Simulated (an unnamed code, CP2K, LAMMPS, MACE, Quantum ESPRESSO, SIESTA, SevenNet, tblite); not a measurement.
# Running Li+ PF6- in diethyl carbonate and 1,3-dioxolane at 300 K (100 atoms) with CP2K, part 3 of 3

Aim: run Li+ PF6- in diethyl carbonate and 1,3-dioxolane at 300 K (100 atoms) in CP2K and see how near its forces come to a plane-wave reference.

Program: CP2K 2026.2; the method stands at each step. Banners, paths, timers and routine set-up lines are dropped from the logs unmarked, and long logs keep their key lines alone; longer cuts are marked.

So far. Step 5 (PBE, DZVP-MOLOPT-SR, 800/30 Ry, OT DIIS): Against the first run (14 %), the force difference from the reference is 14 %: the change moves forces by 5.6 meV/Å r.m.s., so most of the difference comes from elsewhere. Step 6 (PBE+D3, DZVP-MOLOPT-SR, 800/50 Ry, OT DIIS): Against the first run (14 %), the force difference from the reference is 15 %; the model has changed, so this is no error of the program alone.

## Step 7: BLYP, DZVP-MOLOPT-SR, 800/50 Ry, OT DIIS

Method: Kohn-Sham DFT, BLYP, GTH-BLYP pseudopotentials, Gaussian and plane waves, DZVP-MOLOPT-SR-GTH, orbital transformation.

The input, input.inp:

```
&GLOBAL
  PROJECT cell
  RUN_TYPE ENERGY_FORCE
  PRINT_LEVEL LOW
&END GLOBAL
&FORCE_EVAL
  METHOD QS
  STRESS_TENSOR ANALYTICAL
  &DFT
    BASIS_SET_FILE_NAME BASIS_MOLOPT
    POTENTIAL_FILE_NAME GTH_POTENTIALS
    &MGRID
      CUTOFF 800
      REL_CUTOFF 50
      NGRIDS 5
    &END MGRID
    &QS
      EPS_DEFAULT 1.0E-12
    &END QS
    &SCF
      SCF_GUESS ATOMIC
      EPS_SCF 1.0E-06
      MAX_SCF 30
      &OT
        MINIMIZER DIIS
        PRECONDITIONER FULL_ALL
        ENERGY_GAP 0.001
      &END OT
      &OUTER_SCF
        EPS_SCF 1.0E-06
        MAX_SCF 8
      &END OUTER_SCF
      &PRINT
        &RESTART OFF
        &END RESTART
      &END PRINT
    &END SCF
    &XC
      &XC_FUNCTIONAL BLYP
      &END XC_FUNCTIONAL
    &END XC
    &PRINT
      &MULLIKEN ON
      &END MULLIKEN
      &HIRSHFELD ON
        SHAPE_FUNCTION DENSITY
      &END HIRSHFELD
      &MO_CUBES
        NHOMO 1
        NLUMO 4
        WRITE_CUBE F
      &END MO_CUBES
    &END PRINT
  &END DFT
  &SUBSYS
    &CELL
      A 10.57902 0.00000 0.00000
      B 0.00000 10.57902 0.00000
      C 0.00000 0.00000 10.57902
    &END CELL
    &COORD
      SCALED
[... 100 atom lines left out: the same atoms as in the first run ...]
    &END COORD
    &KIND C
      BASIS_SET DZVP-MOLOPT-SR-GTH-q4
      POTENTIAL GTH-BLYP-q4
    &END KIND
    &KIND O
      BASIS_SET DZVP-MOLOPT-SR-GTH-q6
      POTENTIAL GTH-BLYP-q6
    &END KIND
    &KIND H
      BASIS_SET DZVP-MOLOPT-SR-GTH-q1
      POTENTIAL GTH-BLYP-q1
    &END KIND
    &KIND P
      BASIS_SET DZVP-MOLOPT-SR-GTH-q5
      POTENTIAL GTH-BLYP-q5
    &END KIND
    &KIND F
      BASIS_SET DZVP-MOLOPT-SR-GTH-q7
      POTENTIAL GTH-BLYP-q7
    &END KIND
    &KIND Li
      BASIS_SET DZVP-MOLOPT-SR-GTH-q3
      POTENTIAL GTH-BLYP-q3
    &END KIND
  &END SUBSYS
  &PRINT
    &FORCES ON
    &END FORCES
    &STRESS_TENSOR ON
    &END STRESS_TENSOR
  &END PRINT
&END FORCE_EVAL
```

Started as:

```console
> OMP_NUM_THREADS=2 cp2k.psmp -i input.inp > output.txt
```

Numbers of over 12 decimals in the logs are rounded to 6 here.

Log:

```text
CP2K| version string:                                       CP2K version 2026.2
 CP2K| Input file name                                                 input.inp
 GLOBAL| Basis set file name                                        BASIS_MOLOPT
 GLOBAL| Potential file name                                      GTH_POTENTIALS
[... lines left out ...]
  Total energy:                                              -831.245662
[... lines left out ...]
  Step     Update method    Convergence         Total energy    Change
[... lines left out ...]
  *** SCF run converged in     5 steps ***
[... lines left out ...]
  Total energy:                                              -831.245744
[... lines left out ...]
  outer SCF loop converged in   2 iterations or   35 steps
[... lines left out ...]
 Fermi Energy [eV] :   -1.468410
[... lines left out ...]
 OT| Eigensolver reached convergence in 213 iterations
[... lines left out ...]
 ENERGY| Total FORCE_EVAL ( QS ) energy [hartree]           -831.245744
[... lines left out ...]
 FORCES|      1 -3.05453486E-03  3.03927155E-03  4.03946718E-03   5.90632287E-03
 FORCES|      2 -2.59134249E-02  2.23396936E-02  1.39301729E-02   3.69407257E-02
 FORCES|      3  2.98251753E-02 -7.90149475E-03 -3.30310988E-02   4.51998694E-02
[...]
FORCES|     99  1.11211893E-02 -3.51283730E-03  1.45988414E-03   1.17538138E-02
 FORCES|    100 -1.48502572E-03  1.62721244E-03  5.48090729E-03   5.90706919E-03
 FORCES| Sum    -7.69066092E-03 -3.03556366E-02 -2.35017524E-02
 FORCES| Total atomic force                                       3.91528199E-02
 STRESS| Analytical stress tensor [bar]
 STRESS|                        x                   y                   z
 STRESS|      x        3.96927632191E+04   7.83493211470E+03  -1.15425920668E+04
 STRESS|      y        7.83493211470E+03   6.65829182860E+04   4.36487860362E+02
 STRESS|      z       -1.15425920668E+04   4.36487860362E+02   3.00122383029E+04
 STRESS| 1/3 Trace                                             4.54293066027E+04
```

Hardware: 2 threads of Arm Neoverse V2, shared host.

Compared with the plane-wave run:

```yaml
r_m_s_force_component: 1.084 eV/Å
r_m_s_difference_of_force_components: 292.3 meV/Å
longest_difference_of_force_vectors: 1528 meV/Å
force_difference_over_r_m_s_force: 30.65 %
slope_of_forces_against_the_reference_s: 1.099
correlation_of_force_components: 0.9669
spacing_of_highest_filled_and_lowest_empty_level: 5.044 eV
gap_difference: 0.0711 eV
pressure: 4.543 GPa
pressure_difference: 1.72 GPa
```

Against the first run (14 %), the force difference from the reference is 31 %; the model has changed, so this is no error of the program alone.

The forces add up to 2.0 eV/Å instead of zero, usually a sign of too coarse a grid.

## Step 8: Side by side

Differences are against the plane-wave reference, forces as r.m.s. over components; share is that over the reference's r.m.s. force, slope the least-squares factor from reference forces to these. Total energies of different programs have different zeros and aren't compared.

| run | Δ force, r.m.s. (meV/Å) | share (%) | slope | Δ pressure (GPa) | Δ gap (eV) | cores |
| --- | --- | --- | --- | --- | --- | --- |
| reference | - | - | - | - | - | 4 |
| CP2K PBE, DZVP-MOLOPT-SR, 800/50 Ry, OT DIIS | 132 | 13.8 | 1.059 | 0.802 | -0.0206 | 2 |
| CP2K PBE, DZVP-MOLOPT-SR, 560/50 Ry, OT DIIS (coarse) | 143 | 15.0 | 1.059 | 0.811 | -0.0213 | 4 |
| CP2K PBE, DZVP-MOLOPT-SR, 280/50 Ry, OT DIIS (coarse) | 166 | 17.4 | 1.058 | 0.958 | -0.0187 | 2 |
| CP2K PBE, DZVP-MOLOPT-SR, 800/30 Ry, OT DIIS (coarse) | 132 | 13.8 | 1.059 | 0.850 | -0.0224 | 2 |
| CP2K PBE+D3, DZVP-MOLOPT-SR, 800/50 Ry, OT DIIS | 139 | 14.6 | 1.062 | 0.236 | -0.0207 | 2 |
| CP2K BLYP, DZVP-MOLOPT-SR, 800/50 Ry, OT DIIS | 292 | 30.6 | 1.099 | 1.72 | 0.0711 | 2 |

Rows marked coarse were listed beforehand as settings not expected to be converged; some can still land near the reference.

Mean charges by element (e), by run and scheme:

```
                                            run     scheme      C      O      H      P      F     Li
                                      reference     Löwdin  -0.04  -0.34  +0.20  +2.45  -0.47  +0.79
   CP2K PBE, DZVP-MOLOPT-SR, 800/50 Ry, OT DIIS   Mulliken  -0.04  -0.18  +0.09  +0.77  -0.27  +0.69
   CP2K PBE, DZVP-MOLOPT-SR, 800/50 Ry, OT DIIS  Hirshfeld  +0.01  -0.11  +0.04  +0.51  -0.15  +0.24
   CP2K PBE, DZVP-MOLOPT-SR, 560/50 Ry, OT DIIS   Mulliken  -0.04  -0.18  +0.09  +0.77  -0.27  +0.69
   CP2K PBE, DZVP-MOLOPT-SR, 560/50 Ry, OT DIIS  Hirshfeld  +0.01  -0.11  +0.04  +0.51  -0.15  +0.24
CP2K PBE+D3, DZVP-MOLOPT-SR, 800/50 Ry, OT DIIS   Mulliken  -0.04  -0.18  +0.09  +0.77  -0.27  +0.69
CP2K PBE+D3, DZVP-MOLOPT-SR, 800/50 Ry, OT DIIS  Hirshfeld  +0.01  -0.11  +0.04  +0.51  -0.15  +0.24
  CP2K BLYP, DZVP-MOLOPT-SR, 800/50 Ry, OT DIIS   Mulliken  +0.01  -0.20  +0.07  +0.85  -0.28  +0.67
  CP2K BLYP, DZVP-MOLOPT-SR, 800/50 Ry, OT DIIS  Hirshfeld  +0.02  -0.12  +0.04  +0.55  -0.16  +0.24
```

The reference's Löwdin charges lack the electrons that the projection spills, 0.043 e an atom on average.

Within one program, basis, potentials and functional, energies share a zero. Each run against its twin at the usual cutoff or grid and solver:

```csv
run,twin,Δ energy (meV/atom),"Δ force, r.m.s. (meV/Å)"
"CP2K PBE, DZVP-MOLOPT-SR, 560/50 Ry, OT DIIS","DZVP-MOLOPT-SR, 800/50 Ry, OT DIIS",-0.196,70.1
"CP2K PBE, DZVP-MOLOPT-SR, 280/50 Ry, OT DIIS","DZVP-MOLOPT-SR, 800/50 Ry, OT DIIS",-5.85,116
"CP2K PBE, DZVP-MOLOPT-SR, 800/30 Ry, OT DIIS","DZVP-MOLOPT-SR, 800/50 Ry, OT DIIS",-0.552,5.61
```

## Step 9: Results

```
nearest in forces : a tie at 14 % of 2 runs: CP2K PBE, DZVP-MOLOPT-SR, 800/50 Ry, OT DIIS; CP2K PBE, DZVP-MOLOPT-SR, 800/30 Ry, OT DIIS (coarse)
```

**Reading.** The PBE run in local orbitals, coarse settings apart, differs by 14 % (CP2K PBE, DZVP-MOLOPT-SR, 800/50 Ry, OT DIIS); basis, grid and potentials can all enter. Rows with another functional or a dispersion term differ by 15 % (CP2K PBE+D3, DZVP-MOLOPT-SR, 800/50 Ry, OT DIIS) to 31 % (CP2K BLYP, DZVP-MOLOPT-SR, 800/50 Ry, OT DIIS), which mixes the change of model with differences of basis and potentials. Runs with settings chosen to be coarse differ by 14 % (CP2K PBE, DZVP-MOLOPT-SR, 800/30 Ry, OT DIIS) to 17 % (CP2K PBE, DZVP-MOLOPT-SR, 280/50 Ry, OT DIIS), their programs' other errors included. At the same functional, the gap of these runs lies 0.02 eV below the reference's 4.97 eV. Charges hang on scheme and program or settings: among these rows the mean for P runs from +0.51 to +2.45 e. The network of contacts between molecules at the start is that of the classical potential that made the cell, and needn't be the one that DFT or experiment would give. The reference's stress is far from hydrostatic: its diagonal is 2.3, 4.8, 1.3 GPa, compression counted positive. The reference's PBE has no dispersion term, which matters for the binding between molecules or layers. The density was typed from a rule of thumb and may lie off the real one at this temperature. The electronic-structure runs sample only Γ, in a cell whose shortest periodic width is 11 Å.

[Also dropped from logs without a mark: logging warnings of Python, and SIESTA's first energy breakdown and zero terms.]

[Logs are printed without paths, hosts, clocks, repeated set-up lines and the standing remarks that a program may print on its own settings, such as how far it seeks lower states.]

[Hosts, paths, dates, database ids (printed as entryN), source tags and the programs' standing remarks are cut or masked in the printed files.]

[This study's Quantum ESPRESSO runs used version 7.5.]
